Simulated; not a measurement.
# What NaTaS3 (model cell, started as cubic perovskite with Ta in the octahedra) distorts into, part 2 of 3

Which phase does NaTaS3 (model cell, started as cubic perovskite with Ta in the octahedra) fall into along its unstable mode, and how much energy does it gain?

DFT PBE, scalar-relativistic, plane waves, PAW; PAW set soft_1.

So far, highest frequency on the path or at a solved wavevector (cm⁻¹): step 2 (phonons on a q mesh) 493. Also lowest frequency on the path (cm⁻¹): step 2 -143.

The structure was built from a prototype and need not be the compound's stable phase.

### Step 4. The mode frozen in, largest atomic shift 0.6 Å

The atoms are moved along the unstable eigenvector, the largest shift by 0.6 Å, with the cell fixed.

input.yaml reads:

```yaml
crystal:
  lattice:
    - [4.8341712185, 4.8341712185, 0.0]
    - [4.8341712185, 0.0, 4.8341712185]
    - [4.8341712185, 0.0, -4.8341712185]
  atoms:
    - { symbol: Na, position: [0.0, 0.0, 0.0] }
    - { symbol: Na, position: [0.0, 0.5, 0.5] }
    - { symbol: Ta, position: [0.5, 0.25, 0.75] }
    - { symbol: Ta, position: [0.5, 0.75, 0.25] }
    - { symbol: S, position: [0.4122364415, 0.0877635585, 0.0877635585] }
    - { symbol: S, position: [0.5877635585, 0.4122364415, 0.4122364415] }
    - { symbol: S, position: [0.0, 0.5438817793, -0.0438817793] }
    - { symbol: S, position: [0.0, -0.0438817793, 0.5438817793] }
    - { symbol: S, position: [0.5, -0.0438817793, 0.5438817793] }
    - { symbol: S, position: [0.5, 0.5438817793, -0.0438817793] }
kpoints:
  mp_grid: { grid: [8, 8, 8] }
hamiltonian:
  xc: pbe
  pseudopotentials: { kind: paw, paw: { folder: soft_1 } }
scf:
  occupations: { method: methfessel_paxton, width: 0.2 }
output:
  forces: true
  stress: true
  eigenvalues: true
```

Command:

```console
dft run input.yaml --threads 4 --pin off --max-ram 16384MiB --backend cpu --events-out ev --progress --plain --runs-dir out
```

Numbers of over 12 decimals in the logs are rounded to 6 here.

Output:

```text
[...]
Crystal: 10 atoms, lattice volume = 225.942 Å³
Basis set: ecut = 420 eV, 4477 PW (Γ), exchange–correlation on 96×96×96 points (8 copies of the dense FFT grid, shifted against one another)
Bands: 50, of which v1, the nominal top of the filled ones, is band 40 counted from 1 (39 counted from 0)
Symmetry: 8 space group operations
[...]
k-points: 95 of 512
[...]
k-point 0: bands = [... 36 lower, 5.4875, 5.5289, 5.5388, 5.5408, 5.7972, 5.8110, 6.4300, 7.4019, ... 6 higher]
  k-point 1: bands = [... 36 lower, 5.2678, 5.2693, 5.6194, 5.7919, 6.0142, 6.1316, 6.4659, 7.5854, ... 6 higher]
  k-point 2: bands = [... 36 lower, 5.1686, 5.2873, 5.6211, 5.8090, 6.4078, 6.5350, 6.7410, 7.8665, ... 6 higher]
  k-point 94: bands = [... 36 lower, 4.5399, 4.5399, 5.1767, 5.1767, 7.1635, 7.1635, 7.6420, 7.6420, ... 6 higher]
[key lines of the parts left out:]
SCF converged after 9 iterations
Free energy (F): -28260.773022 eV
Fermi energy:    5.960368 eV
P = ⅓ Tr σ = -3.5312 GPa (-35.312 kbar)
```

The job ended after 17 s (4 threads of Arm Neoverse V1, shared host; peak memory 1.1 GiB; 68 s of CPU time).

This step gave:

```yaml
pressure: -3.531 GPa
gap_on_the_k_mesh: 0 eV
energy_from_the_undistorted_cell: -52.3 meV/atom
```

The energy, extrapolated to zero smearing, is -52.30 meV/atom against the undistorted cell.

The run ends at a pressure of -3.53 GPa, with forces up to 0.15 eV/Å.

### Step 5. Energy along the mode, all amplitudes (two of the runs are shown above)

An imaginary frequency means negative curvature, so the energy should fall and then rise again as anharmonic terms take over.

This step gave:

* depth at the lowest point sampled: 52.3 meV/atom
* largest atomic shift at that point: 0.6 Å

The energy from the parent by largest atomic shift:

```csv
largest atomic shift (Å),energy from the parent (meV/atom)
0.000,0
0.040,-0.392
0.080,-1.57
0.140,-4.78
0.220,-11.7
0.320,-23.6
0.450,-40.5
0.600,-52.3
```

Displacement at unit largest shift by atom:

```csv
atom,x (Å),y (Å),z (Å),size
Na1,0.000,0.000,0.000,0.000
Na2,0.000,0.000,0.000,0.000
Ta3,0.000,0.000,0.000,0.000
Ta4,0.000,0.000,0.000,0.000
S5,0.707,-0.707,0.000,1.000
S6,-0.707,0.707,0.000,1.000
S7,0.000,0.000,0.707,0.707
S8,0.000,0.000,-0.707,0.707
S9,0.000,0.000,-0.707,0.707
S10,0.000,0.000,0.707,0.707
```

The lowest of the steps tried is the last one, at 0.6 Å, 52.3 meV/atom below the parent; the bottom of the well need not coincide with a step.

### Step 6. Relaxation from the frozen mode

Starting from the lowest point found, all atoms and the cell are let go, so that strain and other modes of the same symmetry can join in.

Changes to input.yaml since step 4:

```diff
@@ -27 +27,6 @@
   eigenvalues: true
+relax:
+  adjacent_minimum: "off"
+  f_tol: 0.002
+  max_steps: 120
+  cell: { stress_tol: 0.03 }
```

Output:

```text
[...]
Crystal: 10 atoms, lattice volume = 225.942 Å³
Basis set: ecut = 420 eV, 4477 PW (Γ), exchange–correlation on 96×96×96 points (8 copies of the dense FFT grid, shifted against one another)
Bands: 50, of which v1, the nominal top of the filled ones, is band 40 counted from 1 (39 counted from 0)
Symmetry: 8 space group operations
[...]
k-points: 95 of 512
[...]
SCF iter   1: F=—  HF=-28261.604866 eV  |F-HF|=—  |Δ(HF+E_count)|=         —  Δρ=3.90e-2  dr2=2.67e0  ethr=3.10e-3  ⟨swp⟩=7.5  Hψ=19613  notcnv=0
[...]
SCF iter   9: F=-28260.773022 eV  HF=-28260.773022 eV  |F-HF|=2.32e-8  |Δ(HF+E_count)|=   2.37e-7  S|Δr|=    0.00e0  Δρ=3.80e-6  dr2=5.93e-8  ethr=1.25e-10  ⟨swp⟩=12.7  Hψ=25565  notcnv=0
SCF 1 converged in 9 iterations: F = -28260.773022 eV  dr2 = 5.93e-8
[...]
relax step   1: F+E_penalty+E_count = -28260.77302187 eV  Δ(F+E_penalty+E_count) = +0.000e0 eV  max|allowed force component| = 1.383e-1 eV/Å  Δτ_max = 0.0000 Å  P = -3.531 GPa  Ω = 225.942 Å³  (9 SCF iters, dr2 threshold 1.00e-7 eV, accepted)
Crystal: 10 atoms, lattice volume = 211.998 Å³
Basis set: ecut = 420 eV, 4167 PW (Γ), exchange–correlation on 96×96×96 points (8 copies of the dense FFT grid, shifted against one another)
[...]
SCF iter   8: F=-28260.953110 eV  HF=-28260.953110 eV  |F-HF|=2.59e-8  |Δ(HF+E_count)|=   3.52e-7  S|Δr|=    0.00e0  Δρ=7.41e-6  dr2=1.92e-7  ethr=1.25e-9  ⟨swp⟩=8.4  Hψ=20340  notcnv=0
SCF 2 converged in 8 iterations: F = -28260.953110 eV  dr2 = 1.92e-7
relax step   2: F+E_penalty+E_count = -28260.95311049 eV  Δ(F+E_penalty+E_count) = -1.801e-1 eV  max|allowed force component| = 2.470e-1 eV/Å  Δτ_max = 0.0463 Å  P = +1.092 GPa  Ω = 211.998 Å³  energy of the carried Pulay correction = +1.357e-3 eV  (8 SCF iters, dr2 threshold 1.00e-6 eV, accepted)
Crystal: 10 atoms, lattice volume = 210.689 Å³
Basis set: ecut = 420 eV, 4107 PW (Γ), exchange–correlation on 96×96×96 points (8 copies of the dense FFT grid, shifted against one another)
[...]
SCF iter   8: F=-28261.038719 eV  HF=-28261.038718 eV  |F-HF|=1.20e-7  |Δ(HF+E_count)|=   7.26e-8  S|Δr|=    0.00e0  Δρ=9.10e-6  dr2=2.32e-7  ethr=1.25e-9  ⟨swp⟩=8.5  Hψ=20811  notcnv=0
SCF 3 converged in 8 iterations: F = -28261.038719 eV  dr2 = 2.32e-7
relax step   3: F+E_penalty+E_count = -28261.03871859 eV  Δ(F+E_penalty+E_count) = -8.561e-2 eV  max|allowed force component| = 9.404e-2 eV/Å  Δτ_max = 0.0961 Å  P = +0.404 GPa  Ω = 210.689 Å³  energy of the carried Pulay correction = +1.489e-3 eV  (8 SCF iters, dr2 threshold 1.00e-6 eV, accepted)
[...]
relax step   4: F+E_penalty+E_count = -28261.03207088 eV  Δ(F+E_penalty+E_count) = +6.648e-3 eV  max|allowed force component| = 1.489e-1 eV/Å  Δτ_max = 0.0913 Å  P = -0.162 GPa  Ω = 210.702 Å³  energy of the carried Pulay correction = +1.487e-3 eV  (7 SCF iters, dr2 threshold 1.00e-6 eV, rejected (line search))
[...]
relax step   5: F+E_penalty+E_count = -28261.04642038 eV  Δ(F+E_penalty+E_count) = -7.702e-3 eV  max|allowed force component| = 1.076e-2 eV/Å  Δτ_max = 0.0381 Å  P = -0.006 GPa  Ω = 210.949 Å³  energy of the carried Pulay correction = +1.462e-3 eV  (12 SCF iters, accepted)
[...]
relax step   6: F+E_penalty+E_count = -28261.04652625 eV  Δ(F+E_penalty+E_count) = -1.059e-4 eV  max|allowed force component| = 2.767e-3 eV/Å  Δτ_max = 0.0062 Å  P = +0.045 GPa  Ω = 210.906 Å³  energy of the carried Pulay correction = +1.467e-3 eV  (7 SCF iters, dr2 threshold 1.50e-8 eV, accepted)
[...]
relax step   7: F+E_penalty+E_count = -28261.04654931 eV  Δ(F+E_penalty+E_count) = -2.306e-5 eV  max|allowed force component| = 1.452e-3 eV/Å  Δτ_max = 0.0008 Å  P = -0.001 GPa  Ω = 210.984 Å³  energy of the carried Pulay correction = +1.459e-3 eV  (5 SCF iters, dr2 threshold 1.08e-8 eV, accepted)
Basis set: ecut = 420 eV, 4111 PW (Γ), exchange–correlation on 96×90×90 points (8 copies of the dense FFT grid, shifted against one another)
[...]
SCF iter   7: F=-28261.045196 eV  HF=-28261.045196 eV  |F-HF|=7.28e-12  |Δ(HF+E_count)|=  4.00e-11  S|Δr|=    0.00e0  Δρ=5.76e-8  dr2=1.14e-11  ethr=1.00e-12  ⟨swp⟩=6.6  Hψ=19626  notcnv=0
SCF 8 converged in 7 iterations: F = -28261.045196 eV  dr2 = 1.14e-11
relax step   8: F+E_penalty+E_count = -28261.04519571 eV  Δ(F+E_penalty+E_count) = +1.354e-3 eV  max|allowed force component| = 1.438e-3 eV/Å  Δτ_max = 0.0000 Å  P = -0.002 GPa  Ω = 210.984 Å³  stress off target by 7.76e-3 GPa  SCF on the basis re-selected at this cell (its energy is not comparable with the rows above)  (7 SCF iters)
basis re-selected at this cell: Δ(F+E_penalty+E_count) = +1.354e-3 eV, ΔP = -0.001 GPa vs the last step (what re-selecting the basis moved, of the pressure what is left beyond the Pulay correction that the steps carried, after the strain that the cell walked since its last selection, with what the two solves' SCF thresholds leave and, on support functions, any second-order correction that the steps lacked; it is no measure of the basis error at this ecutwfc). The dense FFT grid was sized anew with the basis: this SCF ran on 48×45×45 points, the steps before it on 48×48×48, so part of this shift can come from that change (see relax.cell in the input reference). [rest of the remark cut]
SCF converged after 7 iterations
[...]
Free energy (F): -28261.045196 eV
[...]
Internal energy: -28261.047890 eV  (E = F + TS)
E sigma→0 (E₀):  -28261.045869 eV
Entropy (-TS):   0.002695 eV (0.269 meV/atom)
Fermi energy:    6.649107 eV
[...]
--- Forces (eV/Å), atoms counted from 1 ---
  atom   1  Na     0.00018753    -0.00018753     0.00000000
  atom   2  Na    -0.00018753     0.00018753     0.00000000
  atom   3  Ta    -0.00000000     0.00000000     0.00000000
  atom   4  Ta    -0.00000000     0.00000000    -0.00000000
  atom   5  S     -0.00002184     0.00002184     0.00000000
  atom   6  S      0.00002184    -0.00002184     0.00000000
  atom   7  S      0.00000000    -0.00000000    -0.00143776
  atom   8  S      0.00000000     0.00000000     0.00143776
  atom   9  S     -0.00000000    -0.00000000     0.00143776
  atom  10  S      0.00000000     0.00000000    -0.00143776
  max |Σ_I F_I| component: 3.63e-18 eV/Å
--- Stress (GPa, compression-positive) ---
       -0.001772       0.005984      -0.000000
        0.005984      -0.001772       0.000000
       -0.000000       0.000000      -0.001973
  P = ⅓ Tr σ = -0.0018 GPa (-0.018 kbar)
--- Band table (eV; the first three rows and the last of 95) ---
  k-point 0: bands = [... 36 lower, 6.0440, 6.1048, 6.3509, 6.4196, 6.5379, 6.5912, 7.2944, 8.0147, ... 6 higher]
  k-point 1: bands = [... 36 lower, 5.8532, 6.0909, 6.2213, 6.4796, 6.7248, 6.9569, 7.3447, 8.2229, ... 6 higher]
  k-point 2: bands = [... 36 lower, 5.8238, 5.8589, 6.2675, 6.5079, 7.0879, 7.3693, 7.6008, 8.5747, ... 6 higher]
  k-point 94: bands = [... 36 lower, 5.2465, 5.2465, 5.8410, 5.8410, 7.9792, 7.9792, 8.2932, 8.2932, ... 6 higher]
--- Relaxed structure (7 steps of the walk, 6 accepted, 1 SCFs on fresh bases) ---
  F+E_penalty+E_count = -28261.04519571 eV   max|allowed force component| = 1.438e-3 eV/Å   (the final SCF, on the basis selected at the relaxed cell)
  cell:  # Å, volume = 210.9839 Å³
    - [4.807482, 4.807482, 0.0]
    - [4.759531, 0.047951, 4.657309]
    - [4.759531, 0.047951, -4.657309]
  atoms:
    - { symbol: Na, position: [0.022085, -0.022085, -0.022085] }
    - { symbol: Na, position: [-0.022085, 0.522085, 0.522085] }
    - { symbol: Ta, position: [0.5, 0.250000, 0.750000] }
    - { symbol: Ta, position: [0.5, 0.750000, 0.250000] }
    - { symbol: S, position: [0.391454, 0.108546, 0.108546] }
    - { symbol: S, position: [0.608546, 0.391454, 0.391454] }
    - { symbol: S, position: [8.673617379884035e-19, 0.559088, -0.059088] }
    - { symbol: S, position: [8.673617379884035e-19, -0.059088, 0.559088] }
    - { symbol: S, position: [0.5, -0.059088, 0.559088] }
    - { symbol: S, position: [0.5, 0.559088, -0.059088] }
```

Run time: 2.5 min. Hardware: 4 threads; peak memory 1.1 GiB.

The steps of the relaxation:

```csv
step,energy less that of the first step (eV),largest force component (eV/Å),pressure (GPa),volume (Å³)
1,0.0000,0.1383,-3.53,225.94
2,-0.1801,0.2470,1.09,212.00
3,-0.2657,0.0940,0.40,210.69
4,-0.2590,0.1489,-0.16,210.70
5,-0.2734,0.0108,-0.01,210.95
6,-0.2735,0.0028,0.05,210.91
7,-0.2735,0.0015,0.00,210.98
8*,-0.2722,0.0014,0.00,210.98
```

Relaxation steps marked * repeat the geometry before them on a plane-wave basis chosen anew for their cell, so energy and pressure can jump there. Relaxation step 4 was tried and not accepted.

The run keeps the 8 symmetry operations that it works with, so distortions that break them were not tested.

```csv
"conventional cell, symmetrised",before,after,change
a (Å),6.837,6.799,-0.6 %
b (Å),9.668,9.315,-3.7 %
c (Å),6.837,6.663,-2.5 %
volume (Å³/atom),22.59,21.10,-6.6 %
```

The atoms that moved most (Å, as changes of fractional coordinates times the final cell):

```csv
atom,dx,dy,dz,length
Na1,-0.104,0.104,0.000,0.147
Na2,0.104,-0.104,0.000,0.147
S9,0.000,0.000,-0.142,0.142
S8,0.000,0.000,-0.142,0.142
S10,0.000,0.000,0.142,0.142
S7,0.000,0.000,0.142,0.142
S5,0.098,-0.098,0.000,0.138
S6,-0.098,0.098,0.000,0.138
```

The relaxed structure:

```cif
data_structure
_symmetry_space_group_name_H-M 'P 1'
_symmetry_Int_Tables_number 1
_cell_length_a 6.7988
_cell_length_b 6.6593
_cell_length_c 6.6593
_cell_angle_alpha 88.753
_cell_angle_beta 59.304
_cell_angle_gamma 59.304
_cell_volume 210.98
loop_
_atom_site_label
_atom_site_type_symbol
_atom_site_fract_x
_atom_site_fract_y
_atom_site_fract_z
_atom_site_occupancy
Na1 Na 0.02208 0.97792 0.97792 1
Na2 Na 0.97792 0.52208 0.52208 1
Ta3 Ta 0.50000 0.25000 0.75000 1
Ta4 Ta 0.50000 0.75000 0.25000 1
S5 S 0.39145 0.10855 0.10855 1
S6 S 0.60855 0.39145 0.39145 1
S7 S 0.00000 0.55909 0.94091 1
S8 S 0.00000 0.94091 0.55909 1
S9 S 0.50000 0.94091 0.55909 1
S10 S 0.50000 0.55909 0.94091 1
```

This step gave:

```yaml
pressure: -0.001839 GPa
volume_per_atom: 21.10 Å³
```

The distorted start has space group Imma; the relaxation ends in Imma.

### Step 7. The new phase in its own primitive cell

The relaxed structure is symmetrised, reduced to its primitive cell and relaxed tightly, as its phonons need.

input.yaml, the sections that differ from step 6:

```yaml
crystal:
  lattice:
    - [-3.3994034637, 4.6573086703, 3.3315905181]
    - [3.3994034637, -4.6573086703, 3.3315905181]
    - [3.3994034637, 4.6573086703, -3.3315905181]
  atoms:
    - { symbol: Na, position: [0.7279153902, 0.9779153902, 0.75] }
    - { symbol: Na, position: [0.2720846098, 0.0220846098, 0.25] }
    - { symbol: Ta, position: [0.5, 0.5, 0.0] }
    - { symbol: Ta, position: [0.0, 0.5, 0.5] }
    - { symbol: S, position: [0.8585456326, 0.6085456326, 0.25] }
    - { symbol: S, position: [0.1414543674, 0.3914543674, 0.75] }
    - { symbol: S, position: [0.6909115352, 0.0, 0.1909115352] }
    - { symbol: S, position: [0.3090884648, 0.0, 0.8090884648] }
    - { symbol: S, position: [0.3090884648, 0.5, 0.3090884648] }
    - { symbol: S, position: [0.6909115352, 0.5, 0.6909115352] }
relax:
  adjacent_minimum: "off"
  f_tol: 0.001
  max_steps: 60
  cell: { stress_tol: 0.01 }
# kpoints, hamiltonian, scf, output: as in step 6
```

Output:

```text
[...]
Crystal: 10 atoms, lattice volume = 210.984 Å³
Basis set: ecut = 420 eV, 4111 PW (Γ), exchange–correlation on 90×90×90 points (8 copies of the dense FFT grid, shifted against one another)
Bands: 50, of which v1, the nominal top of the filled ones, is band 40 counted from 1 (39 counted from 0)
Symmetry: 8 space group operations
[...]
k-points: 95 of 512
[...]
- { symbol: Ta, position: [0.500000, 0.500000, 0] }
    - { symbol: Ta, position: [0, 0.500000, 0.500000] }
    - { symbol: S, position: [0.858555, 0.608555, 0.250000] }
    - { symbol: S, position: [0.141445, 0.391445, 0.750000] }
    - { symbol: S, position: [0.690968, -2.7755575615628914e-17, 0.190968] }
    - { symbol: S, position: [0.309032, 2.7755575615628914e-17, 0.809032] }
    - { symbol: S, position: [0.309032, 0.500000, 0.309032] }
    - { symbol: S, position: [0.690968, 0.5, 0.690968] }
[key lines of the parts left out:]
SCF converged after 7 iterations
Free energy (F): -28261.045197 eV
Fermi energy:    6.648819 eV
P = ⅓ Tr σ = 0.0019 GPa (0.019 kbar)
```

Elapsed: 52 s, on 4 threads; peak memory 1.1 GiB.

Little changed from the start: no atom moved by 0.005 Å and no cell edge by 0.1 %.

Numbers from this step:

```yaml
pressure: 0.001885 GPa
```

The largest force component left is 0.78 meV/Å and the pressure is 0.002 GPa, within the tolerances set. The cell now holds 21.10 Å³/atom.

(Part 2 of 3 ends here.)

[Logs are printed without paths, hosts, clocks, repeated set-up lines and the standing remarks that a program may print on its own settings, such as how far it seeks lower states.]

[Hosts, paths, dates, database ids (printed as entryN), source tags and the programs' standing remarks are cut or masked in the printed files.]
